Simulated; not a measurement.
## CdCl2 (model cell, started as fluorite): a soft mode frozen in

Aim: this structure of CdCl2 (model cell, started as fluorite) is to be tested for unstable modes, and one is followed downhill.

Main program and level: unnamed code; DFT LDA, scalar-relativistic, plane waves, PAW.

Most raw output is cut from this account.

The structure was built from a prototype and need not be the compound's stable phase.

### Step 1. The structure

The structure is cubic, space group Fm-3m (No. 225). The conventional cell has a = 6.369 Å, b = 6.369 Å, c = 6.369 Å, α = 90.00°, β = 90.00°, γ = 90.00°. Cd has 8 Cl at 2.76 Å nearest. Nearest to Cl lie 4 Cd at 2.76 Å. Farther neighbours and most contacts between anions are not listed.

Structure file:

```cif
data_structure
_symmetry_space_group_name_H-M 'Fm-3m'
_symmetry_Int_Tables_number 225
_cell_length_a 6.3686
_cell_length_b 6.3686
_cell_length_c 6.3686
_cell_angle_alpha 90.000
_cell_angle_beta 90.000
_cell_angle_gamma 90.000
_cell_volume 258.30
loop_
_atom_site_label
_atom_site_type_symbol
_atom_site_symmetry_multiplicity
_atom_site_Wyckoff_symbol
_atom_site_fract_x
_atom_site_fract_y
_atom_site_fract_z
_atom_site_occupancy
Cd1 Cd 4 a 0.00000 0.00000 0.00000 1
Cl1 Cl 8 c 0.25000 0.75000 0.75000 1
```

### Step 2. Phonons on a q mesh

The cell comes from relaxations at this level that are not shown. Stability and thermal properties need the whole zone. Linear response on a 4×4×4 q mesh gives force constants as far as a supercell of that size would, and the tensors from the zone-centre run are typed in so that the long-range dipole term is interpolated apart.

Contents of input.yaml:

```yaml
crystal:
  lattice:
    - [0.0, 3.184284309, 3.184284309]
    - [3.184284309, 0.0, 3.184284309]
    - [3.184284309, 3.184284309, 0.0]
  atoms:
    - { symbol: Cd, position: [0.0, 0.0, 0.0] }
    - { symbol: Cl, position: [0.25, 0.25, 0.25] }
    - { symbol: Cl, position: [0.75, 0.75, 0.75] }
kpoints:
  mp_grid: { grid: [8, 8, 8] }
hamiltonian:
  xc: lda
scf:
  occupations: { method: fixed }
output:
  eigenvalues: true
phonons:
  method: dfpt
  qmesh: [4, 4, 4]
  temperatures: { t_max: 1000, t_step: 50 }
  qpath:
    path:
      - [[0.0, 0.0, 0.0], [0.5, 0.0, 0.5], [0.625, 0.25, 0.625]]
      - [[0.375, 0.375, 0.75], [0.0, 0.0, 0.0], [0.5, 0.5, 0.5], [0.5, 0.25, 0.75], [0.5, 0.0, 0.5]]
    npoints: 10
  non_analytic_term:
    high_frequency_dielectric_tensor: [[4.591, 0.0, 0.0], [0.0, 4.591, 0.0], [0.0, 0.0, 4.591]]
    born_effective_charges:
      - { species: Cd, tensor: [[2.8007, 0.0, 0.0], [0.0, 2.8007, 0.0], [0.0, 0.0, 2.8007]] }
      - { species: Cl, tensor: [[-1.4004, 0.0, 0.0], [0.0, -1.4004, 0.0], [0.0, 0.0, -1.4004]] }
      - { species: Cl, tensor: [[-1.4004, 0.0, 0.0], [0.0, -1.4004, 0.0], [0.0, 0.0, -1.4004]] }
    source: "zone-centre run at this cell"
```

Started as:

```console
> dft run input.yaml --threads 4 --pin off --max-ram 7168MiB --backend cpu --events-out ev --progress --plain --runs-dir out
```

The job ended after 1.7 min (4 threads of Intel Xeon Platinum 8488C (Sapphire Rapids), shared host; peak memory 1.7 GiB; 6.6 min of CPU time).

Numbers from this step:

```
gap on the k-mesh                                       : 1.443 eV
volume per atom                                         : 21.53 Å³
sum-rule residual before enforcement                    : 1.11e-4 eV/Å²
lowest frequency on the path                            : -149.4 cm⁻¹
point group                                             : m-3m
highest frequency on the path or at a solved wavevector : 265.0 cm⁻¹
highest optical mode at the zone centre (no LO-TO term) : 207.2 cm⁻¹
lowest optical zone-centre mode                         : 105.1 cm⁻¹
lowest mode on the q mesh (acoustic modes at Γ apart)   : -149.4 cm⁻¹
```

Frequencies (cm⁻¹) solved at each irreducible wavevector; negative means imaginary. Frequencies by wavevector, by row:

| q in reciprocal lattice units | star | mode 1 | mode 2 | mode 3 | mode 4 | mode 5 | mode 6 | mode 7 | mode 8 | mode 9 |
| --- | --- | --- | --- | --- | --- | --- | --- | --- | --- | --- |
| 0 0 0 | 1 | 0 | 0 | 0 | 105.1 | 105.1 | 105.1 | 207.2 | 207.2 | 207.2 |
| 0 0 0.25 | 8 | 44.9 | 44.9 | 68 | 126.5 | 126.5 | 186.9 | 199.4 | 199.4 | 210.3 |
| 0 0 -0.5 | 4 | 52.2 | 52.2 | 99.6 | 162.9 | 162.9 | 179.1 | 179.1 | 182.1 | 200.7 |
| 0 0.25 0.25 | 6 | -50.9 | -50.9 | 73.2 | 73.2 | 110.7 | 121.2 | 227.1 | 227.1 | 230.5 |
| 0 0.25 -0.5 | 24 | -74.7 | 38 | 62.2 | 68.7 | 79.7 | 117.3 | 225.1 | 226.9 | 247.7 |
| 0 0.25 -0.25 | 12 | -88.5 | 52.6 | 76.3 | 93.8 | 143.8 | 159.4 | 191.4 | 207 | 244.2 |
| 0 -0.5 -0.5 | 3 | -149.4 | -94.6 | -94.6 | 49.7 | 49.7 | 132 | 242.1 | 242.1 | 265 |
| 0.25 -0.5 -0.25 | 6 | -126.9 | -119.4 | 50.4 | 91.5 | 91.5 | 173.6 | 173.6 | 253.2 | 257.1 |

Interpolated from a 4×4×4 q mesh, with the LO-TO term (at Γ the limit along the path; where Γ stands inside the path, tables give the limit on arrival). The phonon branches at the labelled points (cm⁻¹):

| point | branch 1 | branch 2 | branch 3 | branch 4 | branch 5 | branch 6 | branch 7 | branch 8 | branch 9 |
| --- | --- | --- | --- | --- | --- | --- | --- | --- | --- |
| Γ | 0 | 0 | 0 | 105 | 105 | 202 | 207 | 207 | 207 |
| halfway | -51 | -51 | 73 | 73 | 111 | 121 | 227 | 227 | 230 |
| X | -149 | -95 | -95 | 50 | 50 | 132 | 242 | 242 | 265 |
| halfway | -146 | -79 | -72 | 50 | 57 | 126 | 239 | 239 | 264 |
| U | -134 | 29 | 50 | 61 | 72 | 113 | 229 | 231 | 260 |
| jump to K | -134 | 29 | 50 | 61 | 72 | 113 | 229 | 231 | 260 |
| halfway | -56 | 54 | 74 | 88 | 163 | 173 | 182 | 200 | 234 |
| Γ | 0 | 0 | 0 | 105 | 105 | 202 | 207 | 207 | 207 |
| halfway | 45 | 45 | 68 | 126 | 126 | 187 | 199 | 199 | 210 |
| L | 52 | 52 | 100 | 163 | 163 | 179 | 179 | 182 | 201 |
| halfway | -45 | 38 | 51 | 74 | 101 | 176 | 178 | 234 | 241 |
| W | -127 | -119 | 50 | 92 | 92 | 174 | 174 | 253 | 257 |
| halfway | -142 | -102 | 50 | 63 | 63 | 121 | 225 | 246 | 263 |
| X | -149 | -95 | -95 | 50 | 50 | 132 | 242 | 242 | 265 |

Symmetry leaves 8 wavevectors to solve. The lowest mode among them, the acoustic zeros apart, lies at q = (0, -0.5, -0.5) and is imaginary, 149.4i cm⁻¹, so the energy falls along it.

### Step 3. The mode frozen in, largest atomic shift 0 Å

The mode followed lies at q = (0, -0.5, -0.5) with frequency 149.4i cm⁻¹, the softest among the wavevectors solved. At small amplitude the distorted cell has space group no. 137 by a symmetry search on the positions. The undistorted cell that holds it gives the zero of energy on the same k mesh.

System of this step: CdCl2 (model cell, started as fluorite). Symmetry: Fm-3m, No. 225, cubic system. The conventional cell has a = 6.369 Å, b = 6.369 Å, c = 6.369 Å, α = 90.00°, β = 90.00°, γ = 90.00°. Nearest to Cd lie 8 Cl at 2.76 Å. Nearest to Cl lie 4 Cd at 2.76 Å. Farther neighbours and most contacts between anions are not listed.

Contents of input.yaml:

```yaml
crystal:
  lattice:
    - [0.0, -3.184284309, -3.184284309]
    - [0.0, 3.184284309, -3.184284309]
    - [6.3685686179, 0.0, 0.0]
  atoms:
    - { symbol: Cd, position: [0.5, 0.5, 0.5] }
    - { symbol: Cd, position: [0.0, 1.0, 0.0] }
    - { symbol: Cl, position: [0.0, 0.5, 0.75] }
    - { symbol: Cl, position: [0.5, 0.0, 0.25] }
    - { symbol: Cl, position: [0.0, 0.5, 0.25] }
    - { symbol: Cl, position: [0.5, 0.0, 0.75] }
kpoints:
  mp_grid: { grid: [6, 6, 4] }
hamiltonian:
  xc: lda
scf:
  occupations: { method: gaussian, width: 0.02 }
output:
  forces: true
  stress: true
  eigenvalues: true
```

It took 1.6 s on 4 threads; peak memory 0.53 GiB; 5.7 s of CPU time.

This step gave:

| Quantity | Value |
| --- | --- |
| pressure | 0.009631 GPa |
| energy from the undistorted cell | 0 meV/atom |

At this level the gap is 1.44 eV on the k-mesh of the self-consistent run, which can miss the band edges.

### Step 4. The mode frozen in, largest atomic shift 0.45 Å

The atoms are moved along the unstable eigenvector, the largest shift by 0.45 Å, with the cell fixed.

input.yaml, the sections that differ from step 3:

```yaml
crystal:
  lattice:
    - [0.0, -3.184284309, -3.184284309]
    - [0.0, 3.184284309, -3.184284309]
    - [6.3685686179, 0.0, 0.0]
  atoms:
    - { symbol: Cd, position: [0.5, 0.5, 0.5] }
    - { symbol: Cd, position: [0.0, 1.0, 0.0] }
    - { symbol: Cl, position: [0.0, 0.5, 0.6793404803] }
    - { symbol: Cl, position: [0.5, 0.0, 0.3206595197] }
    - { symbol: Cl, position: [0.0, 0.5, 0.1793404803] }
    - { symbol: Cl, position: [0.5, 0.0, 0.8206595197] }
# kpoints, hamiltonian, scf, output: as in step 3
```

Wall time 1.7 s (4 threads); peak memory 0.52 GiB.

Numbers from this step:

| Item | Value |
| --- | --- |
| pressure | 1.466 GPa |
| gap on the k-mesh | 2.181 eV |
| energy from the undistorted cell | -83.01 meV/atom |

The energy, extrapolated to zero smearing, is -83.01 meV/atom against the undistorted cell.

The run ends at a pressure of 1.47 GPa, with forces up to 0.075 eV/Å.

### Step 5. Energy along the mode, all amplitudes (two of the runs are shown above)

An imaginary frequency means negative curvature, so the energy should fall and then rise again as anharmonic terms take over.

This step gave:

| Item | Value |
| --- | --- |
| depth at the lowest point sampled | 83.01 meV/atom |
| largest atomic shift at that point | 0.45 Å |

Energy from the parent against largest atomic shift:

| largest atomic shift (Å) | energy from the parent (meV/atom) |
| --- | --- |
| 0.000 | 0 |
| 0.040 | -1.54 |
| 0.080 | -6.03 |
| 0.140 | -17.4 |
| 0.220 | -37.8 |
| 0.320 | -63.6 |
| 0.450 | -83.0 |
| 0.600 | -69.1 |

Displacement at unit largest shift by atom:

| atom | x (Å) | y (Å) | z (Å) | size |
| --- | --- | --- | --- | --- |
| Cd1 | 0.00 | 0.00 | 0.00 | 0.00 |
| Cd2 | 0.00 | 0.00 | 0.00 | 0.00 |
| Cl3 | -1.00 | 0.00 | 0.00 | 1.00 |
| Cl4 | 1.00 | 0.00 | 0.00 | 1.00 |
| Cl5 | -1.00 | 0.00 | 0.00 | 1.00 |
| Cl6 | 1.00 | 0.00 | 0.00 | 1.00 |

The lowest of the steps tried is at 0.45 Å, 83.0 meV/atom below the parent; the bottom of the well need not coincide with a step.

### Step 6. Relaxing from the distorted cell

Starting from the lowest point found, all atoms and the cell are let go, so that strain and other modes of the same symmetry can join in.

Edit input.yaml of step 4 so:

```diff
@@ -17,3 +17,3 @@
 scf:
-  occupations: { method: gaussian, width: 0.02 }
+  occupations: { method: fixed }
 output:
@@ -22 +22,10 @@
   eigenvalues: true
+  write_density: true
+  write_potential: true
+  elf: true
+  volumetric_format: npy
+relax:
+  adjacent_minimum: "off"
+  f_tol: 0.002
+  max_steps: 120
+  cell: { stress_tol: 0.03 }
```

Run time: 19 s. Hardware: 4 threads; peak memory 0.56 GiB; 71 s of CPU time.

Step by step:

| step | energy less that of the first step (eV) | largest force component (eV/Å) | pressure (GPa) | volume (Å³) |
| --- | --- | --- | --- | --- |
| 1 | 0.0000 | 0.0753 | 1.47 | 129.15 |
| 2 | -0.1582 | 0.1130 | -0.23 | 133.75 |
| 3 | -0.2223 | 0.0995 | -0.35 | 135.57 |
| 4 | -0.2447 | 0.0934 | 0.57 | 136.69 |
| 5 | -0.2492 | 0.0086 | -0.18 | 138.04 |
| 6 | -0.2495 | 0.0005 | 0.00 | 137.53 |
| 7* | -0.2541 | 0.0004 | 0.07 | 137.53 |
| 8 | -0.2549 | 0.0012 | 0.02 | 137.98 |
| 9 | -0.2550 | 0.0011 | 0.00 | 138.32 |
| 10* | -0.2551 | 0.0011 | 0.00 | 138.32 |

Relaxation steps marked * repeat the geometry before them on a plane-wave basis chosen anew for their cell, so energy and pressure can jump there.

Forces are held to the 16 operations that the run works with; a distortion that breaks them can't arise in this run.

| cell as run | before | after | change |
| --- | --- | --- | --- |
| a (Å) | 4.503 | 4.354 | -3.3 % |
| b (Å) | 4.503 | 4.354 | -3.3 % |
| c (Å) | 6.369 | 7.297 | +14.6 % |
| volume (Å³/atom) | 21.53 | 23.05 | +7.1 % |

The atoms that moved most (Å, as changes of fractional coordinates times the final cell):

| atom | dx | dy | dz | length |
| --- | --- | --- | --- | --- |
| Cl4 | 0.121 | 0.000 | 0.000 | 0.121 |
| Cl5 | -0.121 | 0.000 | 0.000 | 0.121 |
| Cl3 | -0.121 | 0.000 | 0.000 | 0.121 |
| Cl6 | 0.121 | 0.000 | 0.000 | 0.121 |

The relaxed structure:

```xyz
6
Lattice="0.0000 -3.0787 -3.0787 0.0000 3.0787 -3.0787 7.2966 0.0000 0.0000" Properties=species:S:1:pos:R:3 pbc="T T T"
Cd    3.6483    0.0000   -3.0787
Cd    0.0000    3.0787   -3.0787
Cl    4.8357    1.5393   -1.5393
Cl    2.4609   -1.5393   -1.5393
Cl    1.1874    1.5393   -1.5393
Cl    6.1092   -1.5393   -1.5393
```

This step gave:

```yaml
pressure: -0.001140 GPa
gap_on_the_k_mesh: 2.523 eV
volume_per_atom: 23.05 Å³
```

Electrostatic potential energy in the ac plane at fractional y = 0.500, with atoms of Cd and Cl within 0.2 Å of it. With pseudopotentials it is smooth inside the atoms' cores, unlike the true potential.

Ten even steps from '0' (-45 eV) to '9' (12 eV), each cell a mean:
```
99999999999999
99999999999999
99999999999999
99999999999999
88999999999998
24799999999863
01589999999730
00389888898710
01588765678730
34787544467864
88886432357888
99986432357899
99986443457999
99998655578999
99999877789999
99999999999999
56899999999986
12699999999841
00489999999720
00489999999720
12699999999852
67899999999986
99999999999999
```
Columns run along a (4.4 Å; values clipped at the 3rd and 97th percentile), rows up along c (7.3 Å). Atoms in or near the plane, at fractional coordinates: Cd at (0.50, 0.50), Cl at (0.00, 0.66), Cl at (0.00, 0.16).

Valence density in the ac plane at fractional y = 0.500, with atoms of Cd and Cl within 0.2 Å of it. It is the smooth field of the valence electrons, not physical close to the nuclei.

Ten steps, logarithmic in the rise over the least value, from '0' (0 e/Å³) to '9' (23 e/Å³), each cell a mean:
```
00000000000000
00000000000000
00000000000000
11000000000001
22100000000122
44310000001234
34321000001244
14421111111343
44322244322344
44322577642234
22223799853122
11113799863111
00013688752000
00001355421000
00000122210000
21100000000011
33210000000123
44320000001244
24421000001343
24421000001343
44320000001234
33210000000123
21100000000011
```
Columns run along a (4.4 Å), rows up along c (7.3 Å). Atoms in or near the plane, at fractional coordinates: Cd at (0.50, 0.50), Cl at (0.00, 0.66), Cl at (0.00, 0.16).

ELF in the ac plane at fractional y = 0.500, with atoms of Cd and Cl within 0.2 Å of it. It is the smooth field of the valence electrons, not physical close to the nuclei.

Ten even steps from '0' (0.00) to '9' (0.89), each cell a mean:
```
32100000000122
00000000000000
11000000000001
76410000000256
99741000002589
99973000014899
68974100015897
36983111115885
68962233313897
99842456532699
88522589742378
54213589742135
11113567642111
00001344421000
33100122210023
88620001001378
99962000004899
89995100027999
47997200048996
47997200048996
89986200047998
99874100025789
77641000002567
```
Columns run along a (4.4 Å), rows up along c (7.3 Å). Atoms in or near the plane, at fractional coordinates: Cd at (0.50, 0.50), Cl at (0.00, 0.66), Cl at (0.00, 0.16).

The distorted start has space group P4_2/nmc; the relaxation ends in P4_2/nmc.

### Step 7. The new phase in its own primitive cell

The relaxed structure is symmetrised, reduced to its primitive cell and relaxed tightly, as its phonons need.

Contents of input.yaml:

```yaml
crystal:
  lattice:
    - [4.3539170282, 0.0, 0.0]
    - [0.0, 4.3539170282, 0.0]
    - [0.0, 0.0, 7.2965788294]
  atoms:
    - { symbol: Cd, position: [0.5, 0.5, 0.5] }
    - { symbol: Cd, position: [0.0, 0.0, 0.0] }
    - { symbol: Cl, position: [0.0, 0.5, 0.6627330073] }
    - { symbol: Cl, position: [0.5, 0.0, 0.3372669927] }
    - { symbol: Cl, position: [0.0, 0.5, 0.1627330073] }
    - { symbol: Cl, position: [0.5, 0.0, 0.8372669927] }
kpoints:
  mp_grid: { grid: [6, 6, 4] }
hamiltonian:
  xc: lda
scf:
  occupations: { method: fixed }
output:
  forces: true
  stress: true
  eigenvalues: true
relax:
  adjacent_minimum: "off"
  f_tol: 0.001
  max_steps: 60
  cell: { stress_tol: 0.01 }
```

Elapsed: 6.9 s, on 4 threads; peak memory 0.56 GiB; 25 s of CPU time.

Little changed from the start: no atom moved by 0.005 Å and no cell edge by 0.1 %.

Numbers from this step:

```
pressure           : 0.004631 GPa
direct gap on mesh : 2.621 eV
```

The largest force component left is 0.66 meV/Å and the pressure is 0.005 GPa, within the tolerances set. The cell now holds 23.05 Å³/atom.

(Continued in part 2 of 2.)

[Logs are printed without paths, hosts, clocks, repeated set-up lines and the standing remarks that a program may print on its own settings, such as how far it seeks lower states.]

[Hosts, paths, dates, database ids (printed as entryN), source tags and the programs' standing remarks are cut or masked in the printed files.]
